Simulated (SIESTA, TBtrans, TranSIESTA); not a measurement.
# Green-function transport: two Ir(100) faces with their outer planes 2.6 Å apart, first of a series, part 3 of 3

Aim: the trend of the conductance over a series that starts from two Ir(100) faces with their outer planes 2.6 Å apart. The current runs along the third cell vector; the first and last atoms are layers of the leads.

SIESTA 5.4.2, TranSIESTA 5.4.2 and TBtrans 5.4.2; LDA, numerical atomic orbitals (SZP), PseudoDojo norm-conserving files converted to PSML; Green functions with half-infinite leads (the session's first sound run).

So far, conductance (G₀): step 4 (transmission at zero bias, case gap 2.6 Å) 1.20; step 6 (another cell, case gap 3.1 Å) 0.771; step 8 (another cell, case gap 3.6 Å) 0.586.

### Step 9. Self-consistent junction, 0 V, case gap 4.1 Å

This step: LDA, numerical atomic orbitals (SZP), PseudoDojo norm-conserving files converted to PSML; open system by non-equilibrium Green functions (TranSIESTA 5.4.2).

Changed here: gap 4.1 Å.

Input file DEV.fdf:

```
SystemLabel DEV
NumberOfAtoms 12
NumberOfSpecies 1
%block ChemicalSpeciesLabel
  1 77 Ir
%endblock ChemicalSpeciesLabel
LatticeConstant 1.0 Ang
%block LatticeVectors
  2.736503 0.000000 0.000000
  0.000000 2.736503 0.000000
  0.000000 0.000000 25.385000
%endblock LatticeVectors
AtomicCoordinatesFormat Ang
%block AtomicCoordinatesAndAtomicSpecies
  0.000000 0.000000 0.967500 1
  1.368252 1.368252 2.902500 1
  0.000000 0.000000 4.837500 1
  1.368252 1.368252 6.772500 1
  0.000000 0.000000 8.707500 1
  1.368252 1.368252 10.642500 1
  0.000000 0.000000 14.742500 1
  1.368252 1.368252 16.677500 1
  0.000000 0.000000 18.612500 1
  1.368252 1.368252 20.547500 1
  0.000000 0.000000 22.482500 1
  1.368252 1.368252 24.417500 1
%endblock AtomicCoordinatesAndAtomicSpecies
XC.Functional LDA
XC.Authors PW92
PAO.BasisSize SZP
PAO.EnergyShift 0.01 Ry
PAO.SplitNorm 0.15
Mesh.Cutoff 300 Ry
ElectronicTemperature 300 K
Spin non-polarized
MaxSCFIterations 200
SCF.MustConverge true
SCF.DM.Tolerance 0.002
SCF.H.Tolerance 0.03 eV
TS.SCF.DM.Tolerance 0.0001
TS.SCF.H.Tolerance 2.205e-04 Ry
SCF.Mixer.Method Pulay
SCF.Mixer.Weight 0.05
SCF.Mixer.History 10
WriteMullikenPop 1
%block kgrid.MonkhorstPack
  10 0 0 0.0
  0 10 0 0.0
  0 0 2 0.0
%endblock kgrid.MonkhorstPack
%block TS.Elecs
  Left
  Right
%endblock TS.Elecs
%block TS.Elec.Left
  HS ELEC.TSHS
  DM-init bulk
  chemical-potential Left
  semi-inf-direction -A3
  electrode-position 1
  bulk true
  Eta 0.0001 eV
  Out-of-core true
  tbt.Out-of-core false
%endblock TS.Elec.Left
%block TS.Elec.Right
  HS ELEC.TSHS
  DM-init bulk
  chemical-potential Right
  semi-inf-direction +A3
  electrode-position end -1
  bulk true
  Eta 0.0001 eV
  Out-of-core true
  tbt.Out-of-core false
%endblock TS.Elec.Right
%block TS.ChemPots
  Left
  Right
%endblock TS.ChemPots
%block TS.ChemPot.Left
  mu V/2
  contour.eq
    begin
      C-Left
      T-Left
    end
%endblock TS.ChemPot.Left
%block TS.Contour.C-Left
  part circle
  from -120.0 eV + V/2 to -10 kT + V/2
  points 40
  method g-legendre
%endblock TS.Contour.C-Left
%block TS.Contour.T-Left
  part tail
  from prev to inf
  points 10
  method g-fermi
%endblock TS.Contour.T-Left
%block TS.ChemPot.Right
  mu -V/2
  contour.eq
    begin
      C-Right
      T-Right
    end
%endblock TS.ChemPot.Right
%block TS.Contour.C-Right
  part circle
  from -120.0 eV - V/2 to -10 kT - V/2
  points 40
  method g-legendre
%endblock TS.Contour.C-Right
%block TS.Contour.T-Right
  part tail
  from prev to inf
  points 10
  method g-fermi
%endblock TS.Contour.T-Right
TS.Elecs.Neglect.Principal true
TS.Contours.Eq.Pole 2.5 eV
%block TS.Contours.nEq
  neq
%endblock TS.Contours.nEq
%block TS.Contour.nEq.neq
  part line
  from -|V|/2 - 5 kT to |V|/2 + 5 kT
  delta 0.02 eV
  method mid-rule
%endblock TS.Contour.nEq.neq
Diag.ParallelOverK true
SaveElectrostaticPotential true
DM.UseSaveDM true
SolutionMethod transiesta
TS.Voltage 0 eV
TS.SCF.dQ.Converge false
TS.Contours.nEq.Eta 0.005 eV
```

On the command line:

```sh
> OMP_NUM_THREADS=1 mpirun -n 4 siesta DEV.fdf > s3.scf0.out
```

Output:

```text
[...]
initatomlists: Number of atoms, orbitals, and projectors:     12   156   384
siesta: k-grid: Number of k-points = 116
ts: Voltage                                         =    0.0000 Volts
Attempting to read DM, EDM from TSDE file... Failed...
Attempting to read DM from file... Failed...
InitMesh: MESH = 30 x 30 x 270 = 243000
[...]
iscf     Eharris(eV)        E_KS(eV)     FreeEng(eV)     dDmax    Ef(eV) dHmax(eV)
[...]
ts-scf:   11   -45813.984807   -45813.986075   -45813.986075  0.000080 -1.463709  0.075622
[...]
ts-scf:   13   -45813.983511   -45813.980426   -45813.980426  0.000090 -1.463709  0.004244
ts-q:    66.971    66.958     1.034    66.958     1.034 -0.363E-02
ts-scf:   14   -45813.980817   -45813.980609   -45813.980609  0.000010 -1.463709  0.000484
[...]
SCF Convergence by DM+H criterion
max |DM_out - DM_in|         :     0.0000099610
max |H_out - H_in|      (eV) :     0.0004837776
     Q(TS) - Q(dev)          :    -0.0036344545
SCF cycle converged after 14 iterations
Total charge                  [Q]  :    203.99637
Excess charge                [dQ]  : -3.63445E-03
siesta:         Total =  -37510.467180
siesta:         Fermi =      -1.463709
Job completed
```

Elapsed: 45 s, on 4 MPI ranks of Arm Neoverse V2, shared host; peak memory 0.73 GiB.

The open region is not held to a fixed charge; it ends 0.0036 electron under neutrality, which is small. The largest force on an atom between the electrode layers and over 3 Å from them is 1.8 eV/Å, so this geometry lies well off its minimum at this level.

### Step 10. Transmission at zero bias, case gap 4.1 Å

This step: LDA, numerical atomic orbitals (SZP), PseudoDojo norm-conserving files converted to PSML; open system by non-equilibrium Green functions (TBtrans 5.4.2).

Input file TBT.fdf:

```
TS.Voltage 0 eV
%block TBT.k
  18 0 0 0.0
  0 18 0 0.0
  0 0 1 0.0
%endblock TBT.k
%block TBT.Contour.line
  from -1.02 eV to 1.02 eV
  delta 0.04 eV
  method mid-rule
%endblock TBT.Contour.line
TBT.T.Bulk true
TBT.DOS.Gf true
TBT.T.Eig 0
TBT.Elecs.Eta 0.0001 eV
%include DEV.fdf
```

On the command line:

```sh
> OMP_NUM_THREADS=1 mpirun -n 4 tbtrans TBT.fdf > s3.tbt0.out
```

Output:

```text
[set-up: chosen lines alone; mixer, timer, moment and ruler lines and repeats of a warning are left out throughout]
                           *  WELCOME TO TBtrans  *
reinit: Reading from file TBT.fdf
reinit: System Label: DEV
tbt: Number of transport k-points = 164
tbt: Electronic temperature (reference)             =  300.0000 K
tbt: No applied bias
tbt:           >> Electrodes <<
tbt: >> Left
tbt:   Chemical shift                               =    0.000000 eV
tbt:   Electronic temperature                       =  300.000000 K
[...]
tbt:   Chemical shift                               =    0.000000 eV
tbt:   Electronic temperature                       =  300.000000 K
tbt:   Electrode self-energy imaginary Eta          =  0.1000E-03 eV
ts:              >> TBtrans contour <<
 Left principal cell is perfect!
 Right principal cell is perfect!
Region (4): [A]-device
  [ 5 -- 8 ]
  [ 1 -- 4 ]
  [ 5 -- 6 ]
  [ 9 -- 12 ]
  [ 7 -- 8 ]
Region (3): [TRI] device region
tbt: [memory] sum of electrode and sparse: 3.475 MB
tbt: Estimated file size of DEV.TBT.nc: 5.081 MB
[...]
Currents (ensure entire Fermi function window):
Left -> Right, V [V] / I [A]:  0.00000     V /  0.00000     A
Left -> Right, V [V] / P [W]:  0.00000     V /  0.00000     W
```

It took 36 s on 4 MPI ranks; peak memory 0.19 GiB.

One spin. Table of transmission by energy, zero at the Fermi level:

energy (eV), transmission and a bar from the least value:
```
   -1.000      0.262 #######
   -0.920      0.286 ###########
   -0.800      0.317 #################
   -0.720      0.275 #########
   -0.640      0.308 ###############
   -0.600      0.273 #########
   -0.520      0.311 ################
   -0.480      0.314 #################
   -0.440      0.299 ##############
   -0.320      0.328 ###################
   -0.240      0.354 ########################
   -0.160      0.378 #############################
   -0.040      0.369 ###########################
    0.000      0.348 #######################
    0.040      0.384 ##############################
    0.160      0.324 ##################
    0.240      0.303 ##############
    0.320      0.310 ################
    0.440      0.293 #############
    0.520      0.274 #########
    0.600      0.273 #########
    0.720      0.258 ######
    0.800      0.230 
    0.920      0.240 ##
    1.000      0.228
```

The conductance is 0.362 G0, 0.30 times that of the case gap 2.6 Å. Per area that is a resistance of 0.00267 Ω µm², or 2.19 fΩ m² once the contact resistance of the lead's 2.011 channels (thermal mean) is taken off.

### Step 11. The junction at zero bias, case gap 4.6 Å

This step: LDA, numerical atomic orbitals (SZP), PseudoDojo norm-conserving files converted to PSML; open system by non-equilibrium Green functions (TranSIESTA 5.4.2).

Changed here: gap 4.6 Å.

Changes to DEV.fdf since step 9:

```diff
@@ -10,3 +10,3 @@
   0.000000 2.736503 0.000000
-  0.000000 0.000000 25.385000
+  0.000000 0.000000 25.885000
 %endblock LatticeVectors
@@ -20,8 +20,8 @@
   1.368252 1.368252 10.642500 1
-  0.000000 0.000000 14.742500 1
-  1.368252 1.368252 16.677500 1
-  0.000000 0.000000 18.612500 1
-  1.368252 1.368252 20.547500 1
-  0.000000 0.000000 22.482500 1
-  1.368252 1.368252 24.417500 1
+  0.000000 0.000000 15.242500 1
+  1.368252 1.368252 17.177500 1
+  0.000000 0.000000 19.112500 1
+  1.368252 1.368252 21.047500 1
+  0.000000 0.000000 22.982500 1
+  1.368252 1.368252 24.917500 1
 %endblock AtomicCoordinatesAndAtomicSpecies
```

On the command line:

```sh
> OMP_NUM_THREADS=1 mpirun -n 4 siesta DEV.fdf > s4.scf0.out
```

Output:

```text
[...]
initatomlists: Number of atoms, orbitals, and projectors:     12   156   384
siesta: k-grid: Number of k-points = 116
ts: Voltage                                         =    0.0000 Volts
Attempting to read DM, EDM from TSDE file... Failed...
Attempting to read DM from file... Failed...
InitMesh: MESH = 30 x 30 x 270 = 243000
[...]
iscf     Eharris(eV)        E_KS(eV)     FreeEng(eV)     dDmax    Ef(eV) dHmax(eV)
[...]
ts-scf:    8   -45813.518754   -45813.648185   -45813.648185  0.004919 -1.463018  0.347814
[...]
mix: Pulay -- inversion failed, > SVD [rank/size] 5 / 9
ts-q:    66.969    66.958     1.035    66.958     1.035 -0.346E-02
ts-scf:   11   -45813.667919   -45813.667273   -45813.667273  0.000021 -1.463018  0.000919
[...]
SCF Convergence by DM+H criterion
max |DM_out - DM_in|         :     0.0000210232
max |H_out - H_in|      (eV) :     0.0009191153
     Q(TS) - Q(dev)          :    -0.0034648719
SCF cycle converged after 11 iterations
Total charge                  [Q]  :    203.99654
Excess charge                [dQ]  : -3.46487E-03
siesta:         Total =  -37510.153844
siesta:         Fermi =      -1.463018
Job completed
```

Elapsed: 40 s, on 4 MPI ranks; peak memory 0.73 GiB.

The open region is not held to a fixed charge; it ends 0.0035 electron under neutrality, which is small. The largest force on an atom between the electrode layers and over 3 Å from them is 2.3 eV/Å, so this geometry lies well off its minimum at this level.

### Step 12. T(E) at 0 V, case gap 4.6 Å

This step: LDA, numerical atomic orbitals (SZP), PseudoDojo norm-conserving files converted to PSML; open system by non-equilibrium Green functions (TBtrans 5.4.2).

TBT.fdf is that of step 10.

On the command line:

```sh
> OMP_NUM_THREADS=1 mpirun -n 4 tbtrans TBT.fdf > s4.tbt0.out
```

Output:

```text
[set-up: chosen lines alone; mixer, timer, moment and ruler lines and repeats of a warning are left out throughout]
                           *  WELCOME TO TBtrans  *
reinit: Reading from file TBT.fdf
reinit: System Label: DEV
tbt: Number of transport k-points = 164
tbt: Electronic temperature (reference)             =  300.0000 K
tbt: No applied bias
tbt:           >> Electrodes <<
tbt: >> Left
tbt:   Chemical shift                               =    0.000000 eV
tbt:   Electronic temperature                       =  300.000000 K
[...]
tbt:   Chemical shift                               =    0.000000 eV
tbt:   Electronic temperature                       =  300.000000 K
tbt:   Electrode self-energy imaginary Eta          =  0.1000E-03 eV
ts:              >> TBtrans contour <<
 Left principal cell is perfect!
 Right principal cell is perfect!
Region (4): [A]-device
  [ 5 -- 8 ]
  [ 1 -- 4 ]
  [ 5 -- 6 ]
  [ 9 -- 12 ]
  [ 7 -- 8 ]
Region (4): [TRI] device region
tbt: [memory] sum of electrode and sparse: 3.463 MB
tbt: Estimated file size of DEV.TBT.nc: 5.081 MB
[...]
Currents (ensure entire Fermi function window):
Left -> Right, V [V] / I [A]:  0.00000     V /  0.00000     A
Left -> Right, V [V] / P [W]:  0.00000     V /  0.00000     W
```

Run time: 36 s. Hardware: 4 MPI ranks; peak memory 0.2 GiB.

One spin. Table of transmission by energy, zero at the Fermi level:

energy (eV), transmission and a bar from the least value:
```
   -1.000      0.111 ###########
   -0.960      0.128 ###############
   -0.880      0.188 ##############################
   -0.840      0.174 ##########################
   -0.800      0.157 ######################
   -0.760      0.169 #########################
   -0.720      0.166 ########################
   -0.680      0.168 #########################
   -0.640      0.168 #########################
   -0.560      0.178 ###########################
   -0.520      0.173 ##########################
   -0.440      0.144 ###################
   -0.400      0.163 ########################
   -0.360      0.145 ###################
   -0.280      0.146 ###################
   -0.240      0.163 ########################
   -0.200      0.150 ####################
   -0.120      0.140 ##################
   -0.080      0.118 ############
   -0.040      0.115 ############
    0.000      0.117 ############
    0.040      0.120 #############
    0.080      0.111 ###########
    0.120      0.123 ##############
    0.200      0.097 #######
    0.240      0.096 #######
    0.280      0.102 ########
    0.360      0.093 ######
    0.400      0.089 #####
    0.440      0.088 #####
    0.520      0.083 ###
    0.560      0.083 ####
    0.640      0.084 ####
    0.680      0.080 ###
    0.720      0.073 #
    0.800      0.069 
    0.840      0.071 #
    0.880      0.073 #
    0.960      0.070 
    1.000      0.071 #
```

The conductance is 0.118 G0, 0.098 times that of the case gap 2.6 Å. Per area that is a resistance of 0.00822 Ω µm², or 7.74 fΩ m² once the contact resistance of the lead's 2.011 channels (thermal mean) is taken off.

### Step 13. Self-consistent junction, 0 V, case gap 5.2 Å

This step: LDA, numerical atomic orbitals (SZP), PseudoDojo norm-conserving files converted to PSML; open system by non-equilibrium Green functions (TranSIESTA 5.4.2).

Changed here: gap 5.2 Å.

Changes to DEV.fdf since step 11:

```diff
@@ -10,3 +10,3 @@
   0.000000 2.736503 0.000000
-  0.000000 0.000000 25.885000
+  0.000000 0.000000 26.485000
 %endblock LatticeVectors
@@ -20,8 +20,8 @@
   1.368252 1.368252 10.642500 1
-  0.000000 0.000000 15.242500 1
-  1.368252 1.368252 17.177500 1
-  0.000000 0.000000 19.112500 1
-  1.368252 1.368252 21.047500 1
-  0.000000 0.000000 22.982500 1
-  1.368252 1.368252 24.917500 1
+  0.000000 0.000000 15.842500 1
+  1.368252 1.368252 17.777500 1
+  0.000000 0.000000 19.712500 1
+  1.368252 1.368252 21.647500 1
+  0.000000 0.000000 23.582500 1
+  1.368252 1.368252 25.517500 1
 %endblock AtomicCoordinatesAndAtomicSpecies
```

On the command line:

```sh
> OMP_NUM_THREADS=1 mpirun -n 4 siesta DEV.fdf > s5.scf0.out
```

Output:

```text
[...]
initatomlists: Number of atoms, orbitals, and projectors:     12   156   384
siesta: k-grid: Number of k-points = 116
ts: Voltage                                         =    0.0000 Volts
Attempting to read DM, EDM from TSDE file... Failed...
Attempting to read DM from file... Failed...
InitMesh: MESH = 30 x 30 x 288 = 259200
[...]
iscf     Eharris(eV)        E_KS(eV)     FreeEng(eV)     dDmax    Ef(eV) dHmax(eV)
[...]
ts-scf:    9   -45813.527478   -45813.582882   -45813.582882  0.002367 -1.466723  0.004879
[...]
ts-scf:   11   -45813.595802   -45813.582783   -45813.582783  0.000555 -1.466723  0.014728
ts-q:    66.967    66.958     1.036    66.958     1.036 -0.353E-02
ts-scf:   12   -45813.582486   -45813.582666   -45813.582666  0.000044 -1.466723  0.003000
[...]
SCF Convergence by DM+H criterion
max |DM_out - DM_in|         :     0.0000440532
max |H_out - H_in|      (eV) :     0.0029999075
     Q(TS) - Q(dev)          :    -0.0035292079
SCF cycle converged after 12 iterations
Total charge                  [Q]  :    203.99647
Excess charge                [dQ]  : -3.52921E-03
siesta:         Total =  -37510.069237
siesta:         Fermi =      -1.466723
Job completed
```

It took 39 s on 4 MPI ranks; peak memory 0.74 GiB.

The open region is not held to a fixed charge; it ends 0.0035 electron under neutrality, which is small. The largest force on an atom between the electrode layers and over 3 Å from them is 2.6 eV/Å, so this geometry lies well off its minimum at this level.

### Step 14. Transmission at zero bias, case gap 5.2 Å

This step: LDA, numerical atomic orbitals (SZP), PseudoDojo norm-conserving files converted to PSML; open system by non-equilibrium Green functions (TBtrans 5.4.2).

TBT.fdf is that of step 12.

On the command line:

```sh
> OMP_NUM_THREADS=1 mpirun -n 4 tbtrans TBT.fdf > s5.tbt0.out
```

Output:

```text
[set-up: chosen lines alone; mixer, timer, moment and ruler lines and repeats of a warning are left out throughout]
                           *  WELCOME TO TBtrans  *
reinit: Reading from file TBT.fdf
reinit: System Label: DEV
tbt: Number of transport k-points = 164
tbt: Electronic temperature (reference)             =  300.0000 K
tbt: No applied bias
tbt:           >> Electrodes <<
tbt: >> Left
tbt:   Chemical shift                               =    0.000000 eV
tbt:   Electronic temperature                       =  300.000000 K
[...]
tbt:   Chemical shift                               =    0.000000 eV
tbt:   Electronic temperature                       =  300.000000 K
tbt:   Electrode self-energy imaginary Eta          =  0.1000E-03 eV
ts:              >> TBtrans contour <<
 Left principal cell is perfect!
 Right principal cell is perfect!
Region (4): [A]-device
  [ 5 -- 8 ]
  [ 1 -- 4 ]
  [ 5 -- 6 ]
  [ 9 -- 12 ]
  [ 7 -- 8 ]
Region (4): [TRI] device region
tbt: [memory] sum of electrode and sparse: 3.459 MB
tbt: Estimated file size of DEV.TBT.nc: 5.081 MB
[...]
Currents (ensure entire Fermi function window):
Left -> Right, V [V] / I [A]:  0.00000     V /  0.00000     A
Left -> Right, V [V] / P [W]:  0.00000     V /  0.00000     W
```

The job ended after 36 s (4 MPI ranks; peak memory 0.21 GiB).

One spin. The transmission by energy, zero at the Fermi level:

```tsv
energy (eV)	transmission
-1.000	0.00290
-0.920	0.00365
-0.880	0.00579
-0.800	0.00503
-0.720	0.00541
-0.640	0.00526
-0.600	0.00518
-0.560	0.0168
-0.520	0.00634
-0.440	0.0213
-0.360	0.00615
-0.320	0.00549
-0.240	0.00466
-0.160	0.00384
-0.120	0.00450
-0.040	0.00501
0.000	0.00925
0.040	0.00758
0.120	0.00364
0.160	0.00333
0.240	0.00320
0.320	0.00414
0.360	0.00651
0.400	0.00672
0.440	0.00566
0.520	0.00394
0.600	0.00463
0.640	0.00316
0.720	0.00248
0.800	0.00234
0.880	0.00259
0.920	0.00264
1.000	0.00254
```

The conductance is 0.00696 G0, 0.0058 times that of the case gap 2.6 Å. That is a thermal mean; T at the Fermi level itself gives 0.00925 G0, and T(E) is not smooth near it. Per area that is a resistance of 0.139 Ω µm².

### Step 15. Comparing the runs

The runs compared:

```tsv
case	conductance (G₀)
gap 2.6 Å	1.196
gap 3.1 Å	0.7708
gap 3.6 Å	0.5862
gap 4.1 Å	0.3618
gap 4.6 Å	0.1175
gap 5.2 Å	0.006959
```

The runs together. Transmission against energy, zero at the Fermi level:

```tsv
energy (eV)	gap 2.6 Å	gap 3.1 Å	gap 3.6 Å	gap 4.1 Å	gap 4.6 Å	gap 5.2 Å
-1.000	0.771	0.395	0.296	0.262	0.111	0.00290
-0.840	0.898	0.530	0.402	0.297	0.174	0.00493
-0.720	0.895	0.546	0.379	0.275	0.166	0.00541
-0.600	0.983	0.591	0.392	0.273	0.139	0.00518
-0.560	0.959	0.573	0.355	0.306	0.178	0.0168
-0.440	0.925	0.597	0.379	0.299	0.144	0.0213
-0.280	0.994	0.641	0.496	0.337	0.146	0.00503
-0.160	1.04	0.657	0.514	0.378	0.131	0.00384
0.000	1.19	0.765	0.580	0.348	0.117	0.00925
0.160	1.34	0.885	0.625	0.324	0.0962	0.00333
0.200	1.35	0.920	0.627	0.320	0.0966	0.00323
0.280	1.28	0.879	0.594	0.307	0.102	0.00310
0.440	1.33	0.855	0.571	0.293	0.0880	0.00566
0.560	1.28	0.857	0.565	0.271	0.0834	0.00367
0.720	1.35	0.836	0.503	0.258	0.0731	0.00248
0.840	1.16	0.676	0.430	0.231	0.0712	0.00249
1.000	0.944	0.632	0.420	0.228	0.0713	0.00254
```

### Step 16. Trend over the series

This step: conductance over a series of junctions (SIESTA post-processed).

The members are gathered to read the trend.

The conductance by gap:

```tsv
gap (Å)	conductance (G0 = 2e²/h, a cell)
2.60	1.20
3.10	0.771
3.60	0.586
4.10	0.362
4.60	0.118
5.20	0.00696
```

### Step 17. What came out

```
conductance, gap 2.6 Å : 1.20 G₀
conductance, gap 5.2 Å : 0.00696 G₀
```

What this shows: The conductance goes from 1.20 to 0.00696 G0 as the gap goes from 2.6 to 5.2 Å, falling at every step. Past the first member it decays as exp(−βx) with β = 2.15 per Å on average, but the local slope grows steadily, from 0.55 to 4.7. By hand from the second and last members: ln(0.771 / 0.00696) / (5.2 − 3.1) = 2.24. At the widest members the two faces are nearly out of reach of each other's confined orbitals, so the last points fall too fast. In the case gap 2.6 Å the junction passes 59 % of what the lead's channels allow. The geometry stands as built, unrelaxed; at zero bias the first case bears forces up to 0.66 eV/Å on atoms away from the electrode layers. In the case gap 5.2 Å T(E) doesn't run one way near the Fermi level; it lies from 0.0050 to 0.0093 within 0.08 eV. The transverse mesh and the energy step were not refined, so the conductance is not shown to be converged. TranSIESTA warns that the electrodes have fewer than the 20 k-points along the current that it recommends. Spin-orbit coupling is left out. Of the session's 19 records, 5 are not shown: repeated electrode runs and relaxations, cycles of the same form as earlier ones, some side tests of settings, or summaries that rest on unsound runs.

[Logs are printed without paths, hosts, clocks, repeated set-up lines and the standing remarks that a program may print on its own settings, such as how far it seeks lower states.]

[Hosts, paths, dates, database ids (printed as entryN), source tags and the programs' standing remarks are cut or masked in the printed files.]

[The hand estimate by Mott's formula is printed only where it lies within 25 % of the full integral.]
